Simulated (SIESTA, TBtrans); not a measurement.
# Green-function transport: 3 layers of MgO(001) between ordered FeCo, Co at both faces (100) leads (relaxed at zero bias, lead layers held), part 2 of 4

Aim: how much does the transmission of 3 layers of MgO(001) between ordered FeCo, Co at both faces (100) leads (relaxed at zero bias, lead layers held) hang on the level of theory, and what does each level cost? The current runs along the third cell vector; the first and last atoms are layers of the leads.

SIESTA 5.4.2 and TBtrans 5.4.2; PBE, numerical atomic orbitals (DZP), PseudoDojo norm-conserving files converted to PSML; other levels are named step by step (the session's first sound run).

So far. Step 2 (Relaxing the channel): The path lists 7 of the run's 8 geometries; the energy of the last one is missing from the table. From the first geometry to the last the energy changes by -0.364 eV.

**3. The electrode**

This step: PBE, numerical atomic orbitals (DZP), PseudoDojo norm-conserving files converted to PSML; periodic bulk run (SIESTA 5.4.2).

System of this step: principal layer of the lead. The cell holds 6 atoms: 3 Fe and 3 Co. Cell: a = 2.857 Å, b = 2.857 Å, c = 8.571 Å, α = 90.0°, β = 90.0°, γ = 90.0°. The structure's axis is c.

The half-infinite leads enter through self-energies, which come from the Hamiltonian of one bulk principal layer. This run also gives the lead's Fermi level, to which the junction is matched.

File ELEC.fdf:

```
SystemLabel ELEC
NumberOfAtoms 6
NumberOfSpecies 4
%block ChemicalSpeciesLabel
  1 26 Fe
  2 27 Co
  3 8 O
  4 12 Mg
%endblock ChemicalSpeciesLabel
LatticeConstant 1.0 Ang
%block LatticeVectors
  2.857000 0.000000 0.000000
  0.000000 2.857000 0.000000
  0.000000 0.000000 8.571000
%endblock LatticeVectors
AtomicCoordinatesFormat Ang
%block AtomicCoordinatesAndAtomicSpecies
  0.000000 0.000000 0.714250 1
  1.428500 1.428500 2.142750 2
  0.000000 0.000000 3.571250 1
  1.428500 1.428500 4.999750 2
  0.000000 0.000000 6.428250 1
  1.428500 1.428500 7.856750 2
%endblock AtomicCoordinatesAndAtomicSpecies
%block DM.InitSpin
  1 2.60
  2 1.80
  3 2.60
  4 1.80
  5 2.60
  6 1.80
%endblock DM.InitSpin
XC.Functional GGA
XC.Authors PBE
PAO.BasisSize DZP
PAO.EnergyShift 0.01 Ry
PAO.SplitNorm 0.15
Mesh.Cutoff 300 Ry
ElectronicTemperature 300 K
Spin polarized
MaxSCFIterations 200
SCF.MustConverge true
SCF.DM.Tolerance 0.0001
SCF.H.Tolerance 0.001 eV
SCF.Mixer.Method Pulay
SCF.Mixer.Weight 0.05
SCF.Mixer.History 10
WriteMullikenPop 1
%block kgrid.MonkhorstPack
  10 0 0 0.0
  0 10 0 0.0
  0 0 12 0.0
%endblock kgrid.MonkhorstPack
Diag.ParallelOverK true
TS.HS.Save true
TS.DE.Save true
```

On the command line:

```bash
$ OMP_NUM_THREADS=1 mpirun -n 4 siesta ELEC.fdf > periodic.lead.out
```

The log of the run:

```text
[set-up: chosen lines alone; mixer, timer, moment and ruler lines and repeats of a warning are left out throughout]
                           *  WELCOME TO SIESTA  *
reinit: Reading from file ELEC.fdf
reinit: System Label: ELEC
Semicore shell(s) with  8 electrons included in the valence for Fe
Semicore shell(s) with  8 electrons included in the valence for Co
Semicore shell(s) with  8 electrons included in the valence for Mg
%block PAO.Basis                 # Define Basis set
# WARNING: This information might be incomplete!
Fe                    5                    # Species label, number of l-shells
 n=3   0   1                         # n, l, Nzeta
   2.379
   1.000
 n=4   0   2                         # n, l, Nzeta
   6.575      4.796
   1.000      1.000
 n=3   1   1                         # n, l, Nzeta
   2.635
   1.000
 n=4   1   1                         # n, l, Nzeta
   6.575
   1.000
 n=3   2   2                         # n, l, Nzeta
   4.098      2.575
   1.000      1.000
Co                    5                    # Species label, number of l-shells
 n=3   0   1                         # n, l, Nzeta
   2.290
   1.000
 n=4   0   2                         # n, l, Nzeta
   6.393      4.640
   1.000      1.000
 n=3   1   1                         # n, l, Nzeta
   2.537
   1.000
 n=4   1   1                         # n, l, Nzeta
   6.393
   1.000
 n=3   2   2                         # n, l, Nzeta
   3.921      2.439
   1.000      1.000
O                     2                    # Species label, number of l-shells
 n=2   0   2                         # n, l, Nzeta
   3.532      2.299
   1.000      1.000
 n=2   1   2 P   1                   # n, l, Nzeta, Polarization, NzetaPol
   4.300      2.782
   1.000      1.000
Mg                    4                    # Species label, number of l-shells
 n=2   0   1                         # n, l, Nzeta
   2.332
   1.000
 n=3   0   2                         # n, l, Nzeta
   7.124      5.248
   1.000      1.000
 n=2   1   1                         # n, l, Nzeta
   2.593
   1.000
 n=3   1   1                         # n, l, Nzeta
   7.124
   1.000
%endblock PAO.Basis
siesta: System type = bulk
initatomlists: Number of atoms, orbitals, and projectors:      6   114   108
redata: Spin configuration                          = collinear
redata: Mesh Cutoff                                 =   300.0000 Ry
redata: Max. number of SCF Iter                     =      200
Total number of electrons:    99.000000
siesta: k-grid: Number of k-points = 660
Attempting to read DM from file... Failed...
InitMesh: MESH = 30 x 30 x 90 = 81000
InitMesh: Mesh cutoff (required, used) =   300.000   304.736 Ry
[...]
iscf     Eharris(eV)        E_KS(eV)     FreeEng(eV)     dDmax    Ef(eV) dHmax(eV)
   scf:    1   -22648.617837   -22699.162567   -22699.171494  0.624144 -1.592092 15.077845
   scf:    2   -22710.876692   -22705.548266   -22705.557175  0.075113 -1.923840 10.775844
   scf:    3   -22721.283929   -22714.479310   -22714.488351  0.166903 -2.760389  7.239078
   scf:    4   -22720.404790   -22719.046419   -22719.055887  0.176059 -3.902819  0.433648
   scf:    5   -22719.002016   -22719.048084   -22719.057400  0.015869 -3.839229  0.818170
   scf:    6   -22719.214407   -22719.144905   -22719.153387  0.055373 -3.778981  0.276271
   scf:    7   -22719.153222   -22719.151033   -22719.159501  0.002804 -3.784052  0.080450
   scf:    8   -22719.129988   -22719.144880   -22719.153116  0.007463 -3.772074  0.305983
   scf:    9   -22719.145404   -22719.152385   -22719.160588  0.004854 -3.786022  0.110409
   scf:   10   -22719.153694   -22719.153527   -22719.161760  0.001749 -3.782825  0.006376
   scf:   11   -22719.153727   -22719.153617   -22719.161791  0.001178 -3.779878  0.005280
   scf:   12   -22719.153602   -22719.153612   -22719.161794  0.000246 -3.779827  0.004462
   scf:   13   -22719.153617   -22719.153614   -22719.161793  0.000091 -3.779852  0.004692
   scf:   14   -22719.153615   -22719.153615   -22719.161795  0.000041 -3.780135  0.001103
   scf:   15   -22719.153617   -22719.153616   -22719.161795  0.000021 -3.780087  0.000257
SCF Convergence by DM+H criterion
max |DM_out - DM_in|         :     0.0000207863
max |H_out - H_in|      (eV) :     0.0002569669
SCF cycle converged after 15 iterations
[...]
siesta: E_KS(eV) =           -22719.1536
[...]
Max    0.000000    constrained
[...]
siesta: Final energy (eV):
siesta:  Band Struct. =   -3644.181239
siesta:       Kinetic =   10247.347699
siesta:       Hartree =    5730.876876
siesta:         Edftu =       0.000000
siesta:       Eso     =       0.000000
siesta:    Ext. field =       0.000000
siesta:         Exch. =   -3558.206459
siesta:         Corr. =    -183.475103
siesta:     Bulk bias =       0.000000
siesta:   Exch.-corr. =   -3741.681561
siesta:  Ion-electron =  -22177.982035
siesta:       Ion-ion =  -12777.714595
siesta:       Ekinion =       0.000000
siesta: D3 dispersion =       0.000000
siesta:         Total =  -22719.153616
siesta:         Fermi =      -3.780087
[...]
WARNING: BASIS_ENTHALPY and BASIS_HARRIS_ENTHALPY files are deprecated. They will be removed in future releases.
[...]
Mulliken Atomic Populations:
Atom #   charge [q] valence [e]      Sz [e]  Species
     1     0.008506   15.991494    2.919109  Fe
     2    -0.008506   17.008506    1.734920  Co
     3     0.008506   15.991494    2.919109  Fe
     4    -0.008506   17.008506    1.734920  Co
     5     0.008506   15.991494    2.919109  Fe
     6    -0.008506   17.008506    1.734920  Co
-------------------------------------------
 Total     0.000000               13.962087
[...]
Job completed
Job completed
```

Wall time 56 s (4 MPI ranks of Arm Neoverse V2, shared host); peak memory 0.82 GiB.

This step gave:

```yaml
free_energy: -22719.1618 eV
fermi_energy: -3.780 eV
orbitals: 114
largest_coupling_past_the_next_principal_layer: 0 eV
```

Mulliken moment by atom:

```csv
atom,Mulliken moment (μB)
Fe1,2.92
Co2,1.74
Fe3,2.92
Co4,1.74
Fe5,2.92
Co6,1.74
```

SIESTA lists orbital radii in bohr. The longest on the lead's atoms, 6.58 bohr, is 3.48 Å, so two such orbitals overlap up to 6.96 Å; the nearest atoms of layers two apart are 10.20 Å apart. The projectors of the pseudopotentials let the Hamiltonian reach a little farther than the overlap.

A principal layer may touch only the next one. The stored Hamiltonian has no element past the next layer.

**4. Self-consistent junction, 0 V, case PBE, DZP, periodic**

This step: PBE, numerical atomic orbitals (DZP), PseudoDojo norm-conserving files converted to PSML; periodic run of the junction (SIESTA 5.4.2).

System of this step: 3 layers of MgO(001) between ordered FeCo, Co at both faces (100) leads as built, then relaxed. The cell holds 23 atoms: 8 Fe, 9 Co, 3 O and 3 Mg. Cell: a = 2.857 Å, b = 2.857 Å, c = 31.216 Å, α = 90.0°, β = 90.0°, γ = 90.0°. Regions: left electrode layer, 6 atoms (3 Fe and 3 Co); scattering region, 11 atoms (2 Fe, 3 Co, 3 O and 3 Mg); right electrode layer, 6 atoms (3 Fe and 3 Co). The structure's axis is c.

The junction runs as a periodic cell, and its Hamiltonian is saved for the transmission.

File DEV.fdf:

```
SystemLabel DEV
NumberOfAtoms 23
NumberOfSpecies 4
%block ChemicalSpeciesLabel
  1 26 Fe
  2 27 Co
  3 8 O
  4 12 Mg
%endblock ChemicalSpeciesLabel
LatticeConstant 1.0 Ang
%block LatticeVectors
  2.857000 0.000000 0.000000
  0.000000 2.857000 0.000000
  0.000000 0.000000 31.216000
%endblock LatticeVectors
AtomicCoordinatesFormat Ang
%block AtomicCoordinatesAndAtomicSpecies
  0.000000 0.000000 0.714250 1
  1.428500 1.428500 2.142750 2
  0.000000 0.000000 3.571250 1
  1.428500 1.428500 4.999750 2
  0.000000 0.000000 6.428250 1
  1.428500 1.428500 7.856750 2
  0.000000 -0.000000 9.297407 1
  1.428500 1.428500 10.580818 2
  1.428500 1.428500 12.744744 3
  -0.000000 -0.000000 12.699202 4
  -0.000000 -0.000000 14.901803 3
  1.428500 1.428500 14.912992 4
  1.428500 1.428500 17.063910 3
  -0.000000 0.000000 17.129902 4
  1.428500 1.428500 19.237292 2
  -0.000000 -0.000000 20.504308 1
  1.428500 1.428500 21.980265 2
  0.000000 0.000000 23.359250 1
  1.428500 1.428500 24.787750 2
  0.000000 0.000000 26.216250 1
  1.428500 1.428500 27.644750 2
  0.000000 0.000000 29.073250 1
  1.428500 1.428500 30.501750 2
%endblock AtomicCoordinatesAndAtomicSpecies
%block DM.InitSpin
  1 2.60
  2 1.80
  3 2.60
  4 1.80
  5 2.60
  6 1.80
  7 2.60
  8 1.80
  15 1.80
  16 2.60
  17 1.80
  18 2.60
  19 1.80
  20 2.60
  21 1.80
  22 2.60
  23 1.80
%endblock DM.InitSpin
XC.Functional GGA
XC.Authors PBE
PAO.BasisSize DZP
PAO.EnergyShift 0.01 Ry
PAO.SplitNorm 0.15
Mesh.Cutoff 300 Ry
ElectronicTemperature 300 K
Spin polarized
MaxSCFIterations 200
SCF.MustConverge true
SCF.DM.Tolerance 0.0001
SCF.H.Tolerance 0.001 eV
SCF.Mixer.Method Pulay
SCF.Mixer.Weight 0.05
SCF.Mixer.History 10
WriteMullikenPop 1
%block kgrid.MonkhorstPack
  10 0 0 0.0
  0 10 0 0.0
  0 0 2 0.0
%endblock kgrid.MonkhorstPack
%block TS.Elecs
  Left
  Right
%endblock TS.Elecs
%block TS.Elec.Left
  HS ELEC.TSHS
  DM-init bulk
  chemical-potential Left
  semi-inf-direction -A3
  electrode-position 1
  bulk true
  Eta 0.0001 eV
  Out-of-core true
  tbt.Out-of-core false
%endblock TS.Elec.Left
%block TS.Elec.Right
  HS ELEC.TSHS
  DM-init bulk
  chemical-potential Right
  semi-inf-direction +A3
  electrode-position end -1
  bulk true
  Eta 0.0001 eV
  Out-of-core true
  tbt.Out-of-core false
%endblock TS.Elec.Right
%block TS.ChemPots
  Left
  Right
%endblock TS.ChemPots
%block TS.ChemPot.Left
  mu V/2
  contour.eq
    begin
      C-Left
      T-Left
    end
%endblock TS.ChemPot.Left
%block TS.Contour.C-Left
  part circle
  from -120.0 eV + V/2 to -10 kT + V/2
  points 40
  method g-legendre
%endblock TS.Contour.C-Left
%block TS.Contour.T-Left
  part tail
  from prev to inf
  points 10
  method g-fermi
%endblock TS.Contour.T-Left
%block TS.ChemPot.Right
  mu -V/2
  contour.eq
    begin
      C-Right
      T-Right
    end
%endblock TS.ChemPot.Right
%block TS.Contour.C-Right
  part circle
  from -120.0 eV - V/2 to -10 kT - V/2
  points 40
  method g-legendre
%endblock TS.Contour.C-Right
%block TS.Contour.T-Right
  part tail
  from prev to inf
  points 10
  method g-fermi
%endblock TS.Contour.T-Right
TS.Elecs.Neglect.Principal true
TS.Contours.Eq.Pole 2.5 eV
%block TS.Contours.nEq
  neq
%endblock TS.Contours.nEq
%block TS.Contour.nEq.neq
  part line
  from -|V|/2 - 5 kT to |V|/2 + 5 kT
  delta 0.02 eV
  method mid-rule
%endblock TS.Contour.nEq.neq
Diag.ParallelOverK true
SaveElectrostaticPotential true
DM.UseSaveDM true
SolutionMethod diagon
TS.HS.Save true
```

On the command line:

```bash
$ OMP_NUM_THREADS=1 mpirun -n 4 siesta DEV.fdf > periodic.scf0.out
```

The log of the run:

```text
[set-up: chosen lines alone; mixer, timer, moment and ruler lines and repeats of a warning are left out throughout]
                           *  WELCOME TO SIESTA  *
reinit: Reading from file DEV.fdf
reinit: System Label: DEV
Semicore shell(s) with  8 electrons included in the valence for Fe
Semicore shell(s) with  8 electrons included in the valence for Co
Semicore shell(s) with  8 electrons included in the valence for Mg
# WARNING: This information might be incomplete!
siesta: System type = bulk
initatomlists: Number of atoms, orbitals, and projectors:     23   389   369
redata: Spin configuration                          = collinear
redata: Mesh Cutoff                                 =   300.0000 Ry
redata: Max. number of SCF Iter                     =      200
Total number of electrons:   329.000000
siesta: k-grid: Number of k-points = 116
Attempting to read DM from file... Failed...
InitMesh: MESH = 30 x 30 x 360 = 324000
InitMesh: Mesh cutoff (required, used) =   300.000   304.736 Ry
[...]
iscf     Eharris(eV)        E_KS(eV)     FreeEng(eV)     dDmax    Ef(eV) dHmax(eV)
   scf:    1   -70565.646769   -70837.276301   -70837.295192  0.648785 -1.755114 67.586658
   scf:    2   -39259.841063   -60755.979847   -60756.034573  0.951993 -2.684662863.018365
   scf:    3   -68654.468803   -70800.309268   -70800.330551  0.886387 -2.291473109.375272
   scf:    4   -70853.283734   -70847.902706   -70847.918685  0.112469 -2.480781 78.265327
   scf:    5   -70872.656761   -70869.719169   -70869.731886  0.043545 -2.597072 62.390415
   scf:    6   -70935.344766   -70906.310529   -70906.320005  0.107545 -3.290584 51.785173
   scf:    7   -70960.501915   -70939.727548   -70939.742582  0.082260 -3.843407 24.027166
   scf:    8   -70940.561364   -70946.428445   -70946.447649  0.056005 -3.969458 14.516046
   scf:    9   -70939.608442   -70943.731141   -70943.752445  0.019655 -3.991426 20.191827
   scf:   10   -70915.272617   -70932.730765   -70932.756995  0.057234 -4.010520 37.009287
   scf:   11   -70944.133288   -70938.844033   -70938.869515  0.015361 -4.050091 29.242365
   scf:   12   -70950.555030   -70945.442367   -70945.465627  0.013239 -4.054608 18.334050
   scf:   13   -70950.712227   -70949.906056   -70949.922947  0.019981 -4.021841  2.880754
   scf:   14   -70949.998782   -70949.982495   -70949.999081  0.004038 -4.016719  0.979636
   scf:   15   -70950.012394   -70949.998174   -70950.014433  0.002943 -4.009930  0.597357
   scf:   16   -70950.134158   -70950.068003   -70950.083126  0.019778 -3.965751  1.136260
   scf:   17   -70950.114351   -70950.093023   -70950.108109  0.006927 -3.954037  0.528731
   scf:   18   -70950.104932   -70950.101923   -70950.117028  0.002958 -3.953984  0.315653
   scf:   19   -70950.112959   -70950.108170   -70950.123462  0.002851 -3.953296  0.169683
   scf:   20   -70950.121917   -70950.115105   -70950.130639  0.005105 -3.950558  0.068041
   scf:   21   -70950.118768   -70950.117069   -70950.132800  0.002886 -3.947670  0.170265
   scf:   22   -70950.118456   -70950.117814   -70950.133596  0.000912 -3.947248  0.091821
   scf:   23   -70950.119395   -70950.118592   -70950.134486  0.001235 -3.946197  0.060982
   scf:   24   -70950.119696   -70950.119089   -70950.135148  0.002225 -3.942682  0.035875
   scf:   25   -70950.119128   -70950.119113   -70950.135179  0.000154 -3.942450  0.012556
   scf:   26   -70950.119113   -70950.119113   -70950.135177  0.000116 -3.942413  0.012193
   scf:   27   -70950.119152   -70950.119132   -70950.135225  0.000426 -3.941759  0.006667
   scf:   28   -70950.119133   -70950.119133   -70950.135241  0.000263 -3.941332  0.008436
   scf:   29   -70950.119128   -70950.119131   -70950.135248  0.000166 -3.941135  0.004341
   scf:   30   -70950.119126   -70950.119129   -70950.135249  0.000076 -3.940997  0.003269
   scf:   31   -70950.119122   -70950.119125   -70950.135250  0.000122 -3.940838  0.003297
   scf:   32   -70950.119124   -70950.119125   -70950.135251  0.000035 -3.940808  0.001686
   scf:   33   -70950.119114   -70950.119119   -70950.135252  0.000077 -3.940768  0.000918
SCF Convergence by DM+H criterion
max |DM_out - DM_in|         :     0.0000767165
max |H_out - H_in|      (eV) :     0.0009177547
SCF cycle converged after 33 iterations
[...]
siesta: E_KS(eV) =           -70950.1191
[...]
Max    0.417092    constrained
[...]
siesta: Final energy (eV):
siesta:  Band Struct. =  -11978.327845
siesta:       Kinetic =   32883.723692
siesta:       Hartree =   36034.959118
siesta:         Edftu =       0.000000
siesta:       Eso     =       0.000000
siesta:    Ext. field =       0.000000
siesta:         Exch. =  -11159.055531
siesta:         Corr. =    -581.712804
siesta:     Bulk bias =       0.000000
siesta:   Exch.-corr. =  -11740.768335
siesta:  Ion-electron = -106654.996604
siesta:       Ion-ion =  -21473.036991
siesta:       Ekinion =       0.000000
siesta: D3 dispersion =       0.000000
siesta:         Total =  -70950.119119
siesta:         Fermi =      -3.940768
siesta: Atomic forces (eV/Ang):
siesta:      1   -0.000000    0.000000    0.001275
siesta:      2    0.000000    0.000000   -0.048525
siesta:      3    0.000000    0.000000    0.001449
siesta:      4   -0.000000   -0.000000   -0.050349
siesta:      5   -0.000000   -0.000000    0.196291
siesta:      6    0.000000    0.000000   -0.417092
siesta:      7   -0.000000    0.000000    0.162772
siesta:      8   -0.000000    0.000000   -0.174354
siesta:      9   -0.000000   -0.000000    0.000627
siesta:     10    0.000000    0.000000   -0.167886
siesta:     11   -0.000000   -0.000000    0.045078
siesta:     12   -0.000000    0.000000   -0.029366
siesta:     13    0.000000   -0.000000    0.011943
siesta:     14    0.000000    0.000000    0.129336
siesta:     15    0.000000    0.000000    0.152231
siesta:     16    0.000000    0.000000   -0.050797
siesta:     17    0.000000    0.000000    0.063142
siesta:     18   -0.000000   -0.000000   -0.021598
siesta:     19   -0.000000   -0.000000    0.113129
siesta:     20   -0.000000   -0.000000   -0.057007
siesta:     21    0.000000    0.000000    0.025047
siesta:     22   -0.000000    0.000000   -0.058500
siesta:     23   -0.000000    0.000000   -0.007308
siesta: ----------------------------------------
siesta:    Tot   -0.000000    0.000000   -0.180464
[...]
WARNING: BASIS_ENTHALPY and BASIS_HARRIS_ENTHALPY files are deprecated. They will be removed in future releases.
[...]
Mulliken Atomic Populations:
Atom #   charge [q] valence [e]      Sz [e]  Species
     1     0.007146   15.992854    2.919689  Fe
     2    -0.007409   17.007409    1.733165  Co
     3     0.006115   15.993885    2.911188  Fe
     4    -0.005952   17.005952    1.720142  Co
     5     0.004193   15.995807    2.908442  Fe
     6     0.025530   16.974470    1.664445  Co
     7    -0.103836   16.103836    2.805107  Fe
     8     0.114720   16.885280    1.658870  Co
     9    -0.917560    6.917560    0.023305  O
    10     0.890096    9.109904   -0.055445  Mg
    11    -1.005771    7.005771    0.001977  O
    12     0.998538    9.001462    0.008277  Mg
    13    -0.919560    6.919560    0.024596  O
    14     0.885637    9.114363   -0.055451  Mg
    15     0.107091   16.892909    1.671125  Co
    16    -0.094059   16.094059    2.818869  Fe
    17     0.026190   16.973810    1.667500  Co
    18    -0.010119   16.010119    2.891502  Fe
    19    -0.000991   17.000991    1.714978  Co
    20     0.007239   15.992761    2.913099  Fe
    21    -0.006821   17.006821    1.733031  Co
    22     0.007229   15.992771    2.918819  Fe
    23    -0.007644   17.007644    1.729604  Co
-------------------------------------------
 Total    -0.000000               38.326832
[...]
Job completed
Job completed
```

Wall time 6.6 min (4 MPI ranks); peak memory 1.2 GiB.

This step gave:

```yaml
free_energy: -70950.1353 eV
fermi_energy: -3.941 eV
orbitals: 389
```

Mulliken moment by atom:

| atom | Mulliken moment (μB) |
| --- | --- |
| Fe1 | 2.92 |
| Co2 | 1.73 |
| Fe3 | 2.91 |
| Co4 | 1.72 |
| Fe5 | 2.91 |
| Co6 | 1.66 |
| Fe7 | 2.81 |
| Co8 | 1.66 |
| O9 | 0.02 |
| Mg10 | -0.06 |
| O11 | 0.00 |
| Mg12 | 0.01 |
| O13 | 0.03 |
| Mg14 | -0.06 |
| Co15 | 1.67 |
| Fe16 | 2.82 |
| Co17 | 1.67 |
| Fe18 | 2.89 |
| Co19 | 1.72 |
| Fe20 | 2.91 |
| Co21 | 1.73 |
| Fe22 | 2.92 |
| Co23 | 1.73 |

This run is periodic; the leads' self-energies come in only at the next step.

(Part 2 of 4 ends here.)

[Logs are printed without paths, hosts, clocks, repeated set-up lines and the standing remarks that a program may print on its own settings, such as how far it seeks lower states.]

[Hosts, paths, dates, database ids (printed as entryN), source tags and the programs' standing remarks are cut or masked in the printed files.]

[The hand estimate by Mott's formula is printed only where it lies within 25 % of the full integral.]
